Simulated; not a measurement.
**Ga2SSe monolayer in a perpendicular field**

Wanted: the out-of-plane response of the Ga2SSe monolayer. A positive field points along +c.

Main program and level: unnamed code; plane-wave DFT, RPBE-D3(BJ), built-in PAW.

This is a report of a sequence of runs, with most program output left out.

### Step 1. Set-up

The cell holds 4 atoms: 1 Se, 2 Ga and 1 S. Cell: a = 3.705 Å, b = 3.705 Å, c = 22.480 Å, α = 90.0°, β = 90.0°, γ = 120.0°. Vacuum lies along c.

### Step 2. Relaxation

The starting cell is a guess, so the in-plane lattice and the atoms are relaxed first, with the slab cut off from its images along the normal. The program lengthens the vector along the normal by itself, so c and the volume that it reports differ from the typed ones.

input.yaml

```yaml
crystal:
  lattice:
    - [3.705, 0.0, 0.0]
    - [-1.8525, 3.208624121, 0.0]
    - [0.0, 0.0, 22.4796752986]
  atoms:
    - { symbol: Se, position: [0.3333333333, 0.6666666667, 0.4003616547] }
    - { symbol: Ga, position: [0.0, 0.0, 0.4534984455] }
    - { symbol: Ga, position: [0.0, 0.0, 0.5620409385] }
    - { symbol: S, position: [0.3333333333, 0.6666666667, 0.5996383453] }
  periodic: [true, true, false]
kpoints:
  mp_grid: { grid: [12, 12, 1] }
hamiltonian:
  xc: rpbe
  dispersion: d3bj
scf:
  occupations: { method: fermi_dirac, width: 0.05 }
  convergence: { dr2_threshold: 1.0e-09 }
relax:
  f_tol: 0.004
  max_steps: 90
  cell: {}
output:
  write_potential: true
  write_density: true
  volumetric_format: npy
```

Started as:

```console
dft run input.yaml --threads 4 --pin off --max-ram 6144MiB --backend cpu --events-out ev --progress --plain --runs-dir out
```

Run time: 1.8 min. Hardware: 4 threads of Arm Neoverse N1, shared host; peak memory 0.73 GiB; 4.9 min of CPU time.

Step by step:

| step | energy less that of the first step (eV) | largest force component (eV/Å) | volume (Å³) |
| --- | --- | --- | --- |
| 1 | 0.0000 | 1.4578 | 389.44 |
| 2 | -0.2708 | 0.1947 | 363.63 |
| 3 | -0.2982 | 0.2585 | 350.93 |
| 4 | -0.3022 | 0.0539 | 348.84 |
| 5 | -0.3023 | 0.0144 | 349.39 |
| 6 | -0.3023 | 0.0028 | 349.30 |
| 7* | -0.3002 | 0.0029 | 349.30 |

Relaxation steps marked * repeat the geometry before them on a plane-wave basis chosen anew for their cell, so energy and pressure can jump there.

Forces are held to the 6 operations that the run works with; a distortion that breaks them can't arise in this run.

| cell as run | before | after | change |
| --- | --- | --- | --- |
| a (Å) | 3.705 | 3.509 | -5.3 % |
| b (Å) | 3.705 | 3.509 | -5.3 % |

The atoms that moved most (Å, along periodic axes as changes of fractional coordinates times the final cell, across vacuum about the mean position):

| atom | dx | dy | dz | length |
| --- | --- | --- | --- | --- |
| S4 | 0.000 | 0.000 | 0.193 | 0.193 |
| Se1 | 0.000 | 0.000 | -0.100 | 0.100 |
| Ga3 | 0.000 | 0.000 | -0.073 | 0.073 |
| Ga2 | 0.000 | 0.000 | -0.020 | 0.020 |

The relaxed structure:

```xyz
4
Lattice="3.5088 0.0000 0.0000 -1.7544 3.0387 0.0000 0.0000 0.0000 32.7594" Properties=species:S:1:pos:R:3
Se    0.0000    2.0258    8.9002
Ga    0.0000    0.0000   10.1746
Ga    0.0000    0.0000   12.5611
S     0.0000    2.0258   13.6728
```

This step gave:

* gap on the k-mesh: 1.993 eV

The lattice constant a goes from 3.705 to 3.509 Å.

### Step 3. Atoms held, field 0

A sawtooth potential applies the field, turning back in the middle of the vacuum. With the dipole correction the typed value is the field outside the slab. The induced dipole is small, so the SCF threshold is tight.

The cell differs from the one that the last finished run ended in (c 32.759 → 22.773 Å).

input.yaml

```yaml
crystal:
  lattice:
    - [3.5088393937, 0.0, 0.0]
    - [-1.7544196969, 3.0387440528, 0.0]
    - [0.0, 0.0, 22.7725932242]
  atoms:
    - { symbol: Se, position: [0.3333333333, 0.6666666667, 0.3952119072] }
    - { symbol: Ga, position: [0.0, 0.0, 0.4511714395] }
    - { symbol: Ga, position: [0.0, 0.0, 0.5559682955] }
    - { symbol: S, position: [0.3333333333, 0.6666666667, 0.6047880928] }
kpoints:
  mp_grid: { grid: [18, 18, 1] }
  band_path:
    path: [[0, 0, 0], [0.5, 0, 0], [0.33333333, 0.33333333, 0], [0, 0, 0]]
    npoints: 16
hamiltonian:
  xc: rpbe
  dispersion: d3bj
scf:
  occupations: { method: fermi_dirac, width: 0.02585 }
  convergence: { dr2_threshold: 1.0e-10 }
efield:
  axis: 3
  dipole_correction: true
  ramp_position: 0.97
  ramp_width: 0.06
  amplitude: 0
output:
  dos: { projected: true, e_range: [-6, 5] }
  bader: true
  write_potential: true
  write_density: true
  volumetric_format: npy
  elf: true
```

Elapsed: 49 s, on 4 threads; peak memory 0.68 GiB; 2.6 min of CPU time.

This step gave:

* dipole along the normal: -0.01613 e·Å
* gap along the path: 1.993 eV
* smallest direct gap along the path: 2.752 eV
* step between the vacuum levels: 0.2737 eV
* ionisation energy, upper face: 5.622 eV
* electron affinity, upper face: 3.629 eV
* ionisation energy, lower face: 5.349 eV
* gap, the smaller of path and mesh: 1.993 eV

Running mean over a fixed 2.7 Å (it still follows the layers) of the planar mean; the ramp of the sawtooth is left out. The electron's electrostatic potential energy less the Fermi level by z:

| z (Å) | electron's electrostatic potential energy less the Fermi level (eV) |
| --- | --- |
| 3.0 | 4.35 |
| 3.5 | 4.35 |
| 4.0 | 4.35 |
| 4.5 | 4.35 |
| 5.0 | 4.35 |
| 5.5 | 4.34 |
| 6.0 | 4.30 |
| 6.5 | 4.15 |
| 7.0 | 3.46 |
| 7.5 | 2.00 |
| 8.0 | 0.206 |
| 8.5 | -1.94 |
| 9.0 | -3.90 |
| 9.5 | -5.25 |
| 10.0 | -5.02 |
| 10.5 | -4.09 |
| 11.0 | -3.51 |
| 11.5 | -3.36 |
| 12.0 | -3.82 |
| 12.5 | -4.89 |
| 13.0 | -5.97 |
| 13.5 | -5.49 |
| 14.0 | -3.75 |
| 14.5 | -1.55 |
| 15.0 | 0.976 |
| 15.5 | 3.13 |
| 16.0 | 4.28 |
| 16.5 | 4.55 |
| 17.0 | 4.61 |
| 17.5 | 4.62 |
| 18.0 | 4.62 |
| 18.5 | 4.62 |
| 19.0 | 4.62 |
| 19.5 | 4.62 |

The density of states has structure finer than the step of the table below, so its rows give means over 0.25 eV, whole bins alone (the curve runs from -6 to 2.99 eV). Peaks (eV: height): -5.040: 6.90, -3.770: 7.55, -3.630: 5.81, -3.380: 5.24, -3.130: 5.95, -1.700: 8.87, 2.460: 5.03.

Density of states against energy, zero at the Fermi level of the run, which the smearing sets inside the gap; means over each step:

| energy (eV) | density of states (states/eV a cell) |
| --- | --- |
| -5.75 | 0.464 |
| -5.50 | 0.808 |
| -5.25 | 1.01 |
| -5.00 | 4.01 |
| -4.75 | 2.72 |
| -4.50 | 1.39 |
| -4.25 | 1.53 |
| -4.00 | 2.34 |
| -3.75 | 4.21 |
| -3.50 | 3.89 |
| -3.25 | 3.22 |
| -3.00 | 2.90 |
| -2.75 | 3.56 |
| -2.50 | 2.62 |
| -2.25 | 2.11 |
| -2.00 | 1.77 |
| -1.75 | 3.08 |
| -1.50 | 0.672 |
| -1.25 | 0.435 |
| -1.00 | 0.146 |
| -0.75 | 0 |
| -0.50 | 0 |
| -0.25 | 0 |
| 0.00 | 0 |
| 0.25 | 0 |
| 0.50 | 0 |
| 0.75 | 0 |
| 1.00 | 0.216 |
| 1.25 | 1.89 |
| 1.50 | 2.17 |
| 1.75 | 1.76 |
| 2.00 | 1.87 |
| 2.25 | 2.19 |
| 2.50 | 2.96 |
| 2.75 | 1.46 |

Projected DOS per atom over height of the atomic layer and energy from the Fermi level. Layers: Se Ga Ga S from below.

Values in states/eV, 22 rows by 4 columns, each cell a mean:
```
0.29 0.45 0.38 0.30
0.43 0.70 0.85 0.48
0.33 0.51 0.56 0.31
0.40 0.55 0.55 0.37
0.23 0.29 0.34 0.24
0.00 0.00 0.00 0.00
0.00 0.00 0.00 0.00
0.00 0.00 0.00 0.00
0.00 0.00 0.00 0.00
0.06 0.01 0.00 0.00
0.39 0.06 0.00 0.01
1.01 0.36 0.23 0.65
0.84 0.33 0.22 0.48
1.17 0.51 0.33 0.72
1.24 0.53 0.39 1.03
1.10 0.30 0.31 1.65
1.27 0.40 0.41 1.67
0.39 0.21 0.31 0.85
0.50 0.30 0.26 0.57
0.96 0.61 0.66 1.21
0.17 0.10 0.21 0.40
0.13 0.07 0.10 0.19
```
Columns: height of the atomic layer (Å) from 9 to 13.8 (not evenly spaced); rows upwards: energy from the Fermi level (eV) from -5.96 to 2.95.

The electronic bands at the labelled points (eV, zero at the Fermi level of the run, which the smearing sets inside the gap):

| point | band 21 | band 22 | band 23 | band 24 | band 25 | band 26 | band 27 | band 28 |
| --- | --- | --- | --- | --- | --- | --- | --- | --- |
| Γ | -2.16 | -1.83 | -1.00 | -1.00 | 1.75 | 2.98 | 3.96 | 4.14 |
| halfway | -3.79 | -2.92 | -1.93 | -1.73 | 1.85 | 2.58 | 4.10 | 4.41 |
| M | -3.51 | -3.37 | -2.89 | -2.61 | 1.13 | 1.53 | 3.05 | 3.43 |
| halfway | -4.27 | -3.86 | -3.13 | -2.85 | 1.41 | 2.13 | 3.53 | 4.11 |
| K | -5.10 | -3.74 | -3.03 | -3.00 | 1.00 | 2.50 | 3.37 | 4.06 |
| halfway | -3.72 | -3.64 | -2.82 | -1.75 | 2.36 | 2.99 | 3.54 | 4.66 |
| Γ | -2.16 | -1.83 | -1.00 | -1.00 | 1.75 | 2.98 | 3.96 | 4.14 |

ELF in the ca plane at fractional y = 0.667, with atoms of Se and S within 0.2 Å of it. It is the smooth field of the valence electrons, not physical close to the nuclei.

Ten even steps from '0' (0.00) to '9' (0.93), each cell a mean:
```
00000001123332224542223322100000000000000000
00000000011222234643222210000000000000000000
00000013455653223432235554320000000000000000
00001357888876422112468888864200000000000000
00012579986677420002588679986410000000000000
00013689962266410002575028997520000000000000
00013689973466420002586249997420000000000000
00002478888786421112478889985310000000000000
00000135777765323322357777642000000000000000
```
Columns run along c (16.0 Å, from fractional 0.23 to 0.93 of the cell), rows up along a (3.5 Å). Atoms in or near the plane, at fractional coordinates: Se at (0.40, 0.33), S at (0.60, 0.33).

Valence density in the ca plane at fractional y = 0.667, with atoms of Se and S within 0.2 Å of it. It is the smooth field of the valence electrons, not physical close to the nuclei.

Values in e/Å³, 5 rows by 16 columns, each cell a mean:
```
 0  0  0  0  0  0  0  0  0  0  0  0  0  0  0  0
 0  0  0  0  0  0  0  0  0  0  0  0  0  0  0  0
 0  0  0  5  3  0  0  0  1  1  0  0  0  0  0  0
 0  0  0 11  6  0  0  0  1  1  0  0  0  0  0  0
 0  0  0  1  1  0  0  0  1  0  0  0  0  0  0  0
```
Columns run along c (16.0 Å, from fractional 0.23 to 0.93 of the cell), rows up along a (3.5 Å). Atoms in or near the plane, at fractional coordinates: Se at (0.40, 0.33), S at (0.60, 0.33).

Electrostatic potential energy in the ca plane at fractional y = 0.667, with atoms of Se and S within 0.2 Å of it. With pseudopotentials it is smooth inside the atoms' cores, unlike the true potential.

Values in eV, 5 rows by 16 columns, each cell a mean:
```
  4   4   4   2  -2  -5   0  -6  -1   3   4   5   5   5   5   5
  4   4   4  -2  -4  -2   1  -3  -3   2   4   5   5   5   5   5
  4   4   2 -15 -14   1   2  -2 -23  -9   4   5   5   5   5   5
  4   4   1 -14 -14   1   3  -4 -26 -13   4   5   5   5   5   5
  4   4   3  -9  -8   0   1  -2 -10  -1   4   5   5   5   5   5
```
Columns run along c (16.0 Å, from fractional 0.23 to 0.93 of the cell; values clipped at the 3rd and 97th percentile), rows up along a (3.5 Å). Atoms in or near the plane, at fractional coordinates: Se at (0.40, 0.33), S at (0.60, 0.33).

The gap is 1.99 eV, with the valence edge 5.62 eV and the conduction edge 3.63 eV under the upper vacuum level.

### Step 4. Single point, field 0.1 V/Å

Edit input.yaml of step 3 so:

```diff
@@ -26,6 +26,4 @@
   ramp_width: 0.06
-  amplitude: 0
+  amplitude: 0.1
 output:
-  dos: { projected: true, e_range: [-6, 5] }
-  bader: true
   write_potential: true
@@ -33,2 +31 @@
   volumetric_format: npy
-  elf: true
```

It took 32 s on 4 threads; peak memory 0.66 GiB; 98 s of CPU time.

The dipole is 0.0229 e·Å, 0.0390 e·Å from its value without field, and the gap 2.011 eV.

### Step 5. Atoms held, field -0.1 V/Å

Edit input.yaml of step 4 so:

```diff
@@ -26,3 +26,3 @@
   ramp_width: 0.06
-  amplitude: 0.1
+  amplitude: -0.1
 output:
```

The job ended after 32 s (4 threads; peak memory 0.66 GiB; 1.7 min of CPU time).

The dipole is -0.0551 e·Å, -0.0390 e·Å from its value without field, and the gap 1.976 eV.

### Step 6. Atoms held, field 0.2 V/Å

Edit input.yaml of step 5 so:

```diff
@@ -26,3 +26,3 @@
   ramp_width: 0.06
-  amplitude: -0.1
+  amplitude: 0.2
 output:
```

It took 33 s on 4 threads; peak memory 0.66 GiB; 1.7 min of CPU time.

The dipole is 0.0619 e·Å, 0.0781 e·Å from its value without field, and the gap 2.028 eV.

### Step 7. Atoms held, field -0.2 V/Å

Edit input.yaml of step 6 so:

```diff
@@ -26,3 +26,3 @@
   ramp_width: 0.06
-  amplitude: 0.2
+  amplitude: -0.2
 output:
```

Run time: 31 s. Hardware: 4 threads; peak memory 0.65 GiB.

The dipole is -0.0941 e·Å, -0.0780 e·Å from its value without field, and the gap 1.958 eV.

### Step 8. Atoms held, field 0.35 V/Å

Edit input.yaml of step 7 so:

```diff
@@ -26,4 +26,6 @@
   ramp_width: 0.06
-  amplitude: -0.2
+  amplitude: 0.35
 output:
+  dos: { projected: true, e_range: [-6, 5] }
+  bader: true
   write_potential: true
@@ -31 +33,2 @@
   volumetric_format: npy
+  elf: true
```

Elapsed: 50 s, on 4 threads; peak memory 0.67 GiB; 2.8 min of CPU time.

The dipole is 0.121 e·Å, 0.137 e·Å from its value without field, and the gap 2.053 eV.

### Step 9. Response, atoms held

This step: plane-wave DFT, RPBE-D3(BJ), built-in PAW; response to a field along the normal, atoms held.

The dipoles give the slope, and the difference of two potentials shows where the field is screened.

This step gave:

- equivalent conductor thickness p/(ε₀AE): 6.620 Å
- distance between the outer atoms: 4.773 Å

Table of dipole of the cell by applied field:

| applied field (V/Å) | dipole of the cell (e·Å) |
| --- | --- |
| -0.200 | -0.0941 |
| -0.100 | -0.0551 |
| 0.000 | -0.0161 |
| 0.100 | 0.0229 |
| 0.200 | 0.0619 |
| 0.350 | 0.121 |

Local field over the applied field, running mean. From the potentials at -0.1 and 0.1 V/Å; running mean over 2.5 Å. Table of local field over applied field by z:

| z (Å) | local field over applied field |
| --- | --- |
| 4.13 | 0.999 |
| 4.55 | 0.998 |
| 4.98 | 0.995 |
| 5.27 | 0.991 |
| 5.69 | 0.978 |
| 6.12 | 0.951 |
| 6.55 | 0.896 |
| 6.83 | 0.835 |
| 7.26 | 0.708 |
| 7.69 | 0.559 |
| 8.11 | 0.403 |
| 8.40 | 0.303 |
| 8.82 | 0.172 |
| 9.25 | 0.0934 |
| 9.68 | 0.0701 |
| 9.96 | 0.0690 |
| 10.39 | 0.0753 |
| 10.82 | 0.0971 |
| 11.24 | 0.125 |
| 11.53 | 0.130 |
| 11.96 | 0.114 |
| 12.38 | 0.0946 |
| 12.81 | 0.0934 |
| 13.09 | 0.101 |
| 13.52 | 0.137 |
| 13.95 | 0.221 |
| 14.38 | 0.353 |
| 14.66 | 0.454 |
| 15.09 | 0.608 |
| 15.51 | 0.752 |
| 15.94 | 0.867 |
| 16.23 | 0.919 |
| 16.65 | 0.964 |
| 17.08 | 0.985 |
| 17.51 | 0.994 |
| 17.79 | 0.997 |
| 18.22 | 0.999 |
| 18.65 | 1.000 |

Electrons, planar mean, per unit field. Induced electron density against z:

| z (Å) | induced electron density (e/Å³ per V/Å) |
| --- | --- |
| 4.13 | 3.2e-6 |
| 4.55 | 8.4e-6 |
| 4.98 | 2.2e-5 |
| 5.27 | 4.2e-5 |
| 5.69 | 1.0e-4 |
| 6.12 | 2.4e-4 |
| 6.55 | 5.3e-4 |
| 6.83 | 8.7e-4 |
| 7.26 | 0.00182 |
| 7.69 | 0.00321 |
| 8.11 | 0.00354 |
| 8.40 | 0.00235 |
| 8.82 | 9.7e-4 |
| 9.25 | 6.4e-4 |
| 9.68 | -2.2e-4 |
| 9.96 | -9.5e-4 |
| 10.39 | -0.00138 |
| 10.82 | 4.6e-4 |
| 11.24 | 5.6e-4 |
| 11.53 | -2.8e-4 |
| 11.96 | -8.7e-4 |
| 12.38 | 8.5e-4 |
| 12.81 | 0.00112 |
| 13.09 | 4.4e-4 |
| 13.52 | -7.8e-4 |
| 13.95 | -0.00107 |
| 14.38 | -0.00288 |
| 14.66 | -0.00368 |
| 15.09 | -0.00286 |
| 15.51 | -0.00148 |
| 15.94 | -6.8e-4 |
| 16.23 | -4.0e-4 |
| 16.65 | -1.7e-4 |
| 17.08 | -6.9e-5 |
| 17.51 | -2.7e-5 |
| 17.79 | -1.4e-5 |
| 18.22 | -5.0e-6 |
| 18.65 | -1.8e-6 |

The smaller of the gaps on the path and on the k-mesh, counted as 0 under 0.03 eV. The gap by applied field:

| applied field (V/Å) | gap (eV) |
| --- | --- |
| -0.200 | 1.96 |
| -0.100 | 1.98 |
| 0.000 | 1.99 |
| 0.100 | 2.01 |
| 0.200 | 2.03 |
| 0.350 | 2.05 |

By hand: between -0.1 and 0.1 V/Å the dipole changes by 0.07801 e·Å, a slope of 0.3901 e·Å²/V. A perfect conductor of thickness t has p = ε₀AEt, so t = 180.95 × 0.3901 / 10.662 = 6.62 Å (e/ε₀ = 180.95 V·Å, A in Å²).

The induced dipole is that of a conductor 6.62 Å thick.

### Step 10. Field on, atoms free, field 0.1 V/Å

This step: plane-wave DFT, RPBE-D3(BJ), built-in PAW.

Now the atoms may follow the field. A weak field makes forces of meV/Å to tens of meV/Å, so the force tolerance is set well below the usual one.

input.yaml, the sections that differ from step 8:

```yaml
kpoints:
  mp_grid: { grid: [12, 12, 1] }
efield:
  axis: 3
  dipole_correction: true
  ramp_position: 0.97
  ramp_width: 0.06
  amplitude: 0.1
relax:
  f_tol: 0.001
  max_steps: 60
output:
  write_potential: true
  write_density: true
  volumetric_format: npy
# crystal, hamiltonian, scf: as in step 8
```

It took 23 s on 4 threads; peak memory 0.54 GiB; 68 s of CPU time.

No atom moved by 0.005 Å in the relaxation.

Numbers from this step:

```yaml
gap_on_the_k_mesh: 2.003 eV
dipole_along_the_normal: 0.02342 e·Å
```

The relaxation took 3 steps and lowered the energy by 2.7e-5 eV; the largest force on the free atoms ends at 2.8e-5 eV/Å.

The dipole is 0.0234 e·Å, 0.0395 e·Å from its value without field, and the gap on the mesh 2.003 eV.

### Step 11. Field on, atoms free, field -0.1 V/Å

The opposite sign, again from the field-free geometry; the difference of the two cancels what relaxes without a field.

Edit input.yaml of step 10 so:

```diff
@@ -23,3 +23,3 @@
   ramp_width: 0.06
-  amplitude: 0.1
+  amplitude: -0.1
 relax:
```

Elapsed: 24 s, on 4 threads; peak memory 0.54 GiB; 71 s of CPU time.

Hardly anything moved in the relaxation; the energy changed by under 0.2 meV an atom.

Numbers from this step:

| Property | Result |
| --- | --- |
| gap on the k-mesh | 1.982 eV |
| dipole along the normal | -0.05570 e·Å |

The relaxation took 3 steps and lowered the energy by 2.9e-5 eV; the largest force on the free atoms ends at 5.0e-5 eV/Å.

The dipole is -0.0557 e·Å, -0.0396 e·Å from its value without field, and the gap on the mesh 1.982 eV.

(Part 1 of 2 ends here.)

[Logs are printed without paths, hosts, clocks, repeated set-up lines and the standing remarks that a program may print on its own settings, such as how far it seeks lower states.]

[Hosts, paths, dates, database ids (printed as entryN), source tags and the programs' standing remarks are cut or masked in the printed files.]

[Maps of the electrostatic potential energy from the program leave out the sawtooth potential of an applied field or a dipole correction, so their vacuum need not be flat; planar profiles and work functions include it.]

[The density of states shown here was stored with 400 of the rows of the run's finer table, so its peaks can read low, often by over a quarter, or be missed, and its means over a window can be off by a tenth or more.]
